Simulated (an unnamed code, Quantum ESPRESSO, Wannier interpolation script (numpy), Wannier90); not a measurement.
# 1T CrSeTe monolayer: Hall conductivities by two programs, part 2 of 3

Aim: run one cell of 1T CrSeTe monolayer through two programs and see how far the Hall conductivities agree.

unnamed code, and Quantum ESPRESSO with Wannier90; PBE with U = 1.75 eV on Cr, plane waves, spinors with spin–orbit coupling; Wannier interpolation.

So far. Step 4 (SCF on spinors, the unnamed code): The run ends ferromagnetic, in the typed pattern. Step 5 (Topological invariants): The lowest 46 bands and the next ones touch, or come too close for this mesh to tell, so no index of the whole zone is read.

### Step 7. Berry-phase sums

Level of this step: Wannier interpolation of PBE+U plane-wave DFT on spinors with spin-orbit coupling, norm-conserving fully relativistic potentials; rigid bands, intrinsic parts; majority spin along the axis (Wannier interpolation script (numpy)).

Now the model is summed over the zone. Several meshes show the convergence; the finer ones use the symmetry of the state to skip equivalent points.

A script picks the subspace from the projections, lowers the spread by a short descent, and takes spin and orbital operators from the orthonormalised projections. Pairs of states closer than 0.02 eV are damped in the spin and orbital sums (the key broadening serves the optics alone). Meshes are rounded to multiples of the Wannier mesh, and the results are averaged over the point group, which imposes its zeros and equalities. The tops of the windows are set anew from the energies on the Wannier mesh. The cell holds 16.1 Å along the normal, vacuum included. Logs give S/cm of that cell; tables and results give the sheet's conductance, and components with a current or field along the normal have no meaning. The axis is that of the majority spin, which the programs print as a positive magnetization.

berry.in reads:

```
seed = w
model = projections
fermi_energy = 0.79478
temperature = 300
threads = 4
electrons = 18
moments = 0.000 0.000 2.864  -0.000 0.000 -0.159  -0.000 -0.000 -0.085
meshes = 55 55 1  115 115 1  170 170 1
reduce_mesh = true
outer_window = -12.46 11.74
frozen_window = -12.46 3.79
subspace_iterations = 15
spread_steps = 150
start = atomic
broadening = 0.2
plane = -0.5 -0.5 -0.0  1 0 0  0 1 0
plane_points = 61
node_window = 0.2
node_mesh = 14
tight_binding_limit = true
bands_file = bands.tsv
path = 0 0 0  0.5 0 0  0.33333333 0.33333333 0  0 0 0
check_window = 1.5
```

The run is started by

```sh
$ python berry.py berry.in
```

The log of the run:

```text
Wannier interpolation of Berry-phase quantities

 bands 78, functions 28, k-points 25 (5 5 1), neighbours 8
 states in the outer window: 44 to 49; frozen: 22 to 23
 subspace: Omega_I = 35.1897 A^2 after 15 iterations; least singular value of the projections 2.77e-01; spread descent 150 steps; share on the trial orbitals 0.9739
 total spread 42.6200 A^2
   n      centre (A)                     spread (A^2)
   1    0.0012   -0.0009    7.4733     3.4458
   2   -0.0070   -0.0001    7.3138     3.6406
   3    0.0000   -0.0024    8.2451     0.8508
   4   -0.0002   -0.0104    8.2387     1.3264
   5   -0.0001   -0.0072    8.1897     0.8003
   6    0.0017   -0.0246    8.1484     1.0683
[...]
sums are averaged over 6 operations of the point group (3 with time reversal)
 Fermi level of the model for 18 electrons at 300 K: 0.8562 eV (+61 meV from the typed one)

 bands on the path within 1.5 eV of the Fermi level: miss against the run's own, r.m.s. 14.1 meV, largest 44 meV (508 levels)
 model ready after 4 s

 anomalous Hall conductivity at the Fermi level (S/cm)
   mesh            T = 0: yz          zx          xy    |  T: yz          zx          xy       seconds   points summed
   55   55    1          0.0         0.0        46.4  |         0.0         0.0        46.9       1.3      3025
  115  115    1          0.0         0.0        46.1  |         0.0         0.0        46.1       1.0      2500
  170  170    1          0.0         0.0        45.7  |         0.0         0.0        46.1       2.1      5250
 mesh 55 55 1: spin Hall z:xy x:yz y:zx      55.1      10.1       5.8; orbital     399.8      33.7     241.9; Nernst   0.000   0.000   0.006
 mesh 115 115 1: spin Hall z:xy x:yz y:zx      55.1      10.1       5.8; orbital     399.7      33.7     241.8; Nernst   0.000   0.000   0.003
 mesh 170 170 1: spin Hall z:xy x:yz y:zx      55.1      10.1       5.8; orbital     399.7      33.7     241.8; Nernst   0.000   0.000   0.005
 without the off-diagonal position elements, mesh 115 115 1, at T:         0.0         0.0        48.2
 largest part removed by the averaging on the shifted mesh 55 55 1 (noise of model and mesh): ahc 0, shc 1, ohc 4

 at the Fermi level, T = 300 K: states below 18.000, density of states 1.086 /eV a cell
 anomalous Nernst conductivity yz zx xy (A/(m K)):     0.000     0.000     0.005
 plasma energies xx yy zz (eV):    2.854    2.854    0.000
 spin moment of the model (muB):    0.000    0.000    2.736
 orbital moment about the atoms (muB):   0.0000   0.0000  -0.0170
 spin Hall conductivity ((hbar/e) S/cm); rows current, columns field
   x        11.8        0.0        0.0
             0.0      -11.8       10.1
             0.0       -5.8        0.0
   y         0.0      -11.8      -10.1
           -11.8        0.0        0.0
             5.8        0.0        0.0
   z         0.0       55.1        0.0
           -55.1        0.0        0.0
             0.0        0.0        0.0
 orbital (atom-centred) Hall conductivity ((hbar/e) S/cm); rows current, columns field
   x        75.7        0.0        0.0
             0.0      -75.7       33.7
             0.0     -241.8        0.0
   y         0.0      -75.7      -33.7
           -75.7        0.0        0.0
           241.8        0.0        0.0
   z         0.0      399.7        0.0
          -399.7        0.0        0.0
             0.0        0.0        0.0
 Berry curvature dipole D_ab:   0.0000   0.0036   0.0000  -0.0036   0.0000   0.0000   0.0000   0.0000   0.0000

[...]
curvature map on 61 x 61 points: largest |Omega| x y z (A^2)        2.5        3.0       11.4

 touching points of neighbouring bands within 0.2 eV: 0 found (0 s; the search isn't exhaustive)
    k (fractional)              lower band  E-EF (eV)  Chern number

 done after 11 s
```

The job ended after 12 s (4 threads of Arm Neoverse V1, shared host; peak memory 0.15 GiB).

Counting electrons on the dense mesh moves the Fermi energy by +61 meV from the typed one; the mesh and smearing of the self-consistent run and the miss of the model all enter. All sums of the script use the moved value.

The model follows the run's bands within 1.5 eV of the Fermi energy to 14 meV r.m.s. and 44 meV at worst, inside the 50 and 400 meV that were set as limits.

On the meshes from coarse to fine the Hall conductance at 300 K reads 0.195, 0.191 and 0.191 e²/h. The last step changes it by under 1 %, so at the Fermi energy the sum has settled for this model.

On the meshes from coarse to fine the spin Hall component z:xy at 300 K reads 0.229, 0.229 and 0.229 (hbar/e) e²/h. The last step changes it by under 1 %, so at the Fermi energy the sum has settled for this model.

T = 300 K, mesh [170, 170, 1]. Anomalous Hall conductivity, xy against shift of the Fermi energy, zero at the neutral filling:

```
shift of the Fermi energy (eV)  anomalous Hall conductivity, xy (e²/h)
                         -1.50                                    1.53
                         -1.35                                   -1.74
                         -1.20                                   -1.24
                         -1.05                                  -0.749
                         -0.95                                  -0.386
                         -0.80                                   0.184
                         -0.65                                   0.448
                         -0.50                                   0.274
                         -0.35                                   0.182
                         -0.20                                   0.289
                         -0.05                                   0.193
                          0.00                                   0.191
                          0.05                                   0.191
                          0.20                                   0.191
                          0.35                                   0.198
                          0.50                                   0.222
                          0.65                                   0.274
                          0.80                                   0.336
                          0.95                                   0.369
                          1.05                                     0.3
                          1.20                                   0.219
                          1.35                                  -0.044
                          1.50                                    -0.3
```

T = 300 K, mesh [170, 170, 1]. Spin Hall conductivity, z:xy against shift of the Fermi energy, zero at the neutral filling:

```
shift of the Fermi energy (eV)  spin Hall conductivity, z:xy ((hbar/e) e²/h)
                         -1.50                                        -0.645
                         -1.35                                        -0.259
                         -1.20                                         0.082
                         -1.05                                         0.431
                         -0.95                                         0.362
                         -0.80                                         0.616
                         -0.65                                          0.66
                         -0.50                                         0.464
                         -0.35                                         0.304
                         -0.20                                         0.219
                         -0.05                                         0.226
                          0.00                                         0.229
                          0.05                                         0.232
                          0.20                                         0.249
                          0.35                                         0.269
                          0.50                                         0.284
                          0.65                                         0.285
                          0.80                                         0.274
                          0.95                                         0.261
                          1.05                                         0.281
                          1.20                                         0.255
                          1.35                                         0.259
                          1.50                                         0.258
```

### Step 8. The state with spin–orbit coupling, Quantum ESPRESSO

The second program starts from the same cell and the same pattern of moments (typed as fractions of the valence charge, somewhat larger).

Starting order: parallel moments, majority spin along (0.00, 0.00, 1.00).

scf.in reads:

```
&control
  calculation = 'scf', prefix = 'w', outdir = './tmp', pseudo_dir = './pseudo'
/
&system
  ibrav = 0, nat = 3, ntyp = 3
  ecutwfc = 80
  occupations = 'smearing', smearing = 'fd', degauss = 0.003675
  nbnd = 59
  noncolin = .true., lspinorb = .true.
  starting_magnetization(1) = 0.321, angle1(1) = 0.0000, angle2(1) = 0.0000
/
&electrons
  conv_thr = 1e-09, mixing_beta = 0.4, mixing_mode = 'plain', electron_maxstep = 100
/
CELL_PARAMETERS angstrom
 3.55753378 0.00000000 0.00000000
 -1.77876689 3.08091463 0.00000000
 0.00000000 0.00000000 16.08000000
ATOMIC_SPECIES
 Cr 1.0 Cr.upf
 Se 1.0 Se.upf
 Te 1.0 Te.upf
ATOMIC_POSITIONS crystal
 Cr -0.00000000 -0.00000000 0.51148056
 Se 0.33333333 0.66666667 0.59763709
 Te 0.66666667 0.33333333 0.39088234
K_POINTS automatic
 7 7 1 0 0 0
HUBBARD ortho-atomic
 U Cr-3d 1.75
```

The run is started by

```sh
$ OMP_NUM_THREADS=1 mpirun -n 4 pw.x -nk 4 -in scf.in > scf.out
```

The log of the run:

```text
[excerpt: banner, timings and solver notes left out]
Program PWSCF v.7.5 starts
     bravais-lattice index     =            0
     lattice parameter (alat)  =       6.7228  a.u.
     unit-cell volume          =    1189.3546 (a.u.)^3
     number of atoms/cell      =            3
     number of atomic types    =            3
     number of electrons       =        46.00
     number of Kohn-Sham states=           59
[...]
Note: The following floating-point exceptions are signalling: IEEE_UNDERFLOW_FLAG
Note: The following floating-point exceptions are signalling: IEEE_UNDERFLOW_FLAG
Note: The following floating-point exceptions are signalling: IEEE_UNDERFLOW_FLAG
Note: The following floating-point exceptions are signalling: IEEE_UNDERFLOW_FLAG
Note: The following floating-point exceptions are signalling: IEEE_UNDERFLOW_FLAG
Note: The following floating-point exceptions are signalling: IEEE_UNDERFLOW_FLAG
[key lines of the parts left out:]
total magnetization       =    -0.00     0.00     2.84 Bohr mag/cell
!    total energy              =    -630.02854887 Ry
the Fermi energy is     0.7940 ev
convergence has been achieved in  14 iterations
```

Numbers from this step:

```yaml
fermi_energy: 0.794 eV
magnetization: 0, 0, 2.84 μB
absolute_magnetization: 3.91 μB
```

The run ends ferromagnetic, in the typed pattern.

### Step 9. Non-self-consistent run

This interface needs every point of a uniform mesh, without symmetry, and many empty states for the outer window.

nscf.in reads:

```
&control
  calculation = 'nscf', prefix = 'w', outdir = './tmp', pseudo_dir = './pseudo', verbosity = 'low'
/
&system
  ibrav = 0, nat = 3, ntyp = 3
  ecutwfc = 80
  occupations = 'smearing', smearing = 'fd', degauss = 0.003675
  nbnd = 122
  noncolin = .true., lspinorb = .true.
  starting_magnetization(1) = 0.321, angle1(1) = 0.0000, angle2(1) = 0.0000
  nosym = .true., noinv = .true.
/
&electrons
  conv_thr = 1e-09, mixing_beta = 0.4, mixing_mode = 'plain', electron_maxstep = 100, diago_full_acc = .true.
/
CELL_PARAMETERS angstrom
 3.55753378 0.00000000 0.00000000
 -1.77876689 3.08091463 0.00000000
 0.00000000 0.00000000 16.08000000
ATOMIC_SPECIES
 Cr 1.0 Cr.upf
 Se 1.0 Se.upf
 Te 1.0 Te.upf
ATOMIC_POSITIONS crystal
 Cr -0.00000000 -0.00000000 0.51148056
 Se 0.33333333 0.66666667 0.59763709
 Te 0.66666667 0.33333333 0.39088234
K_POINTS crystal
25
 0.0000000000 0.0000000000 0.0000000000 0.04000000
 0.0000000000 0.2000000000 0.0000000000 0.04000000
 0.0000000000 0.4000000000 0.0000000000 0.04000000
 ... (the rest of the uniform mesh)
HUBBARD ortho-atomic
 U Cr-3d 1.75
```

The run is started by

```sh
$ OMP_NUM_THREADS=1 mpirun -n 4 pw.x -nk 4 -in nscf.in > nscf.out
```

The log of the run:

```text
[excerpt: banner, timings and solver notes left out]
[banner, memory and clock lines left out]
     bravais-lattice index     =            0
     lattice parameter (alat)  =       6.7228  a.u.
     unit-cell volume          =    1189.3546 (a.u.)^3
     number of atoms/cell      =            3
     number of atomic types    =            3
     number of electrons       =        46.00
     number of Kohn-Sham states=          122
     kinetic-energy cutoff     =      80.0000  Ry
     charge density cutoff     =     320.0000  Ry
[...]
13.3427  13.4244  13.7506  13.8108  14.4757  14.5023  14.8523  14.9007
    15.0860  15.1306  15.3455  15.4328  16.1945  16.2663  16.4696  16.5405
    17.1261  17.1685  17.2633  17.4875  17.6143  17.7384  17.9658  18.0223
    18.3561  18.5213  18.6552  18.6688  18.7171  18.7889  19.0162  19.1033
    20.2641  20.3996  20.5620  20.7090  21.0236  21.1352  21.7866  21.8582
    22.0610  22.1300
     the Fermi energy is     0.8392 ev
     (compare with:     0.7940 eV, computed in scf)
     XML data file, pseudopotentials, collected wavefunctions
                                        0.00s GPU  (     514 calls)
     Hubbard U routines
     Hubbard U routines
```

### Step 10. Overlaps, projections and spin matrices

Overlaps between neighbouring points give spreads and the position operator; the spin matrices serve the spin current.

pw2wan.in reads:

```
&inputpp
  outdir = './tmp', prefix = 'w', seedname = 'w'
  write_mmn = .true., write_amn = .true., write_spn = .true., spn_formatted = .true.
/
```

The run is started by

```sh
$ OMP_NUM_THREADS=1 mpirun -n 4 pw2wannier90.x -in pw2wan.in > pw2wannier90.out
```

The log of the run:

```text
[excerpt: banner, timings and solver notes left out]
[banner, memory and clock lines left out]
     Reading nscf_save data
     ./tmp/w.save/
     IMPORTANT: XC functional enforced from input :
     Exchange-correlation= PBE
                           (   1   4   3   4   0   0   0)
     Any further DFT definition will be discarded
     Please, verify this is what you really want
     Reading collected, re-writing distributed wavefunctions
      Spin CASE ( non-collinear )
  Wannier mode is: standalone
  -----------------
  *** Reading nnkp
  -----------------
[...]
0.000000    0.000000    2.311882  2  1  1    1.000000
[... cut ...]
  *** Compute  A projections
  Number of local k points =       25
  AMN calculated
  ---------------
  *** Compute  M
  ---------------
  Number of local k points =       25
  MMN calculated
  ------------------
  *** Compute  Spin
  ------------------
  Number of local k points =       25
  SPIN calculated
  *** Orbital terms are not computed
  *** SHC terms are not computed
  ----------------
  *** Write bands
  ----------------
  *** Plot info is not printed
  *** Parity info is not printed
  ------------
  *** Stop pp
  ------------
     Internal routines:
     Internal routines:
```

### Step 11. Subspace and localisation

Wannier90 first disentangles the subspace, then fixes the gauge.

w.win reads:

```
num_wann = 28
num_bands = 94
exclude_bands = 1-28
dis_win_max = 20.81
dis_froz_max = 3.79
dis_num_iter = 200
dis_conv_tol = 1e-7
dis_mix_ratio = 0.8
num_iter = 200
conv_tol = 1e-6
conv_window = 4
num_print_cycles = 50
guiding_centres = true
spinors = true
spn_formatted = true
write_u_matrices = true
begin projections
f=-0.000000,-0.000000,0.511481:s;d
f=0.333333,0.666667,0.597637:s;p
f=0.666667,0.333333,0.390882:s;p
end projections
begin unit_cell_cart
ang
 3.55753378 0.00000000 0.00000000
 -1.77876689 3.08091463 0.00000000
 0.00000000 0.00000000 16.08000000
end unit_cell_cart
begin atoms_frac
Cr -0.00000000 -0.00000000 0.51148056
Se 0.33333333 0.66666667 0.59763709
Te 0.66666667 0.33333333 0.39088234
end atoms_frac
mp_grid = 5 5 1
begin kpoints
 0.0000000000 0.0000000000 0.0000000000
 0.0000000000 0.2000000000 0.0000000000
 0.0000000000 0.4000000000 0.0000000000
 ... (the rest of the uniform mesh)
end kpoints
```

The run is started by

```sh
$ OMP_NUM_THREADS=1 mpirun -n 4 wannier90.x w > wannier90.out
```

The log of the run:

```text
[excerpt: banners, tables of k-points and intermediate centres left out]
                                    SYSTEM
                                    ------
                              Lattice Vectors (Ang)
                    a_1     3.557534   0.000000   0.000000
                    a_2    -1.778767   3.080915   0.000000
                    a_3     0.000000   0.000000  16.080000
                   Unit Cell Volume:     176.24416  (Ang^3)
                        Reciprocal-Space Vectors (Ang^-1)
                    b_1     1.766163   1.019695  -0.000000
[...]
 All done: wannier90 exiting
```

This step gave:

```yaml
gauge_invariant_spread: 30.30 Å²
diagonal_spread: 0.04009 Å²
off_diagonal_spread: 5.366 Å²
total_spread: 35.70 Å²
```

Interpolated by postw90 (geninterp) along a path through the zone, the model misses the run's bands near the Fermi energy by 10 meV r.m.s. (44 meV at most).

(Continued in part 3 of 3.)

[Logs and program files are shortened in this print: banners, set-up blocks, solver, clock and traceback lines can be left out without a mark of their own.]

[Logs are printed without paths, hosts, clocks, repeated set-up lines and the standing remarks that a program may print on its own settings, such as how far it seeks lower states.]

[Hosts, paths, dates, database ids (printed as entryN), source tags and the programs' standing remarks are cut or masked in the printed files.]

[Where a cell is said to come from a database of computed structures, the database is the Materials Project.]

[Lattice constants of own cells that a recipe calls measured were typed without a cited source.]
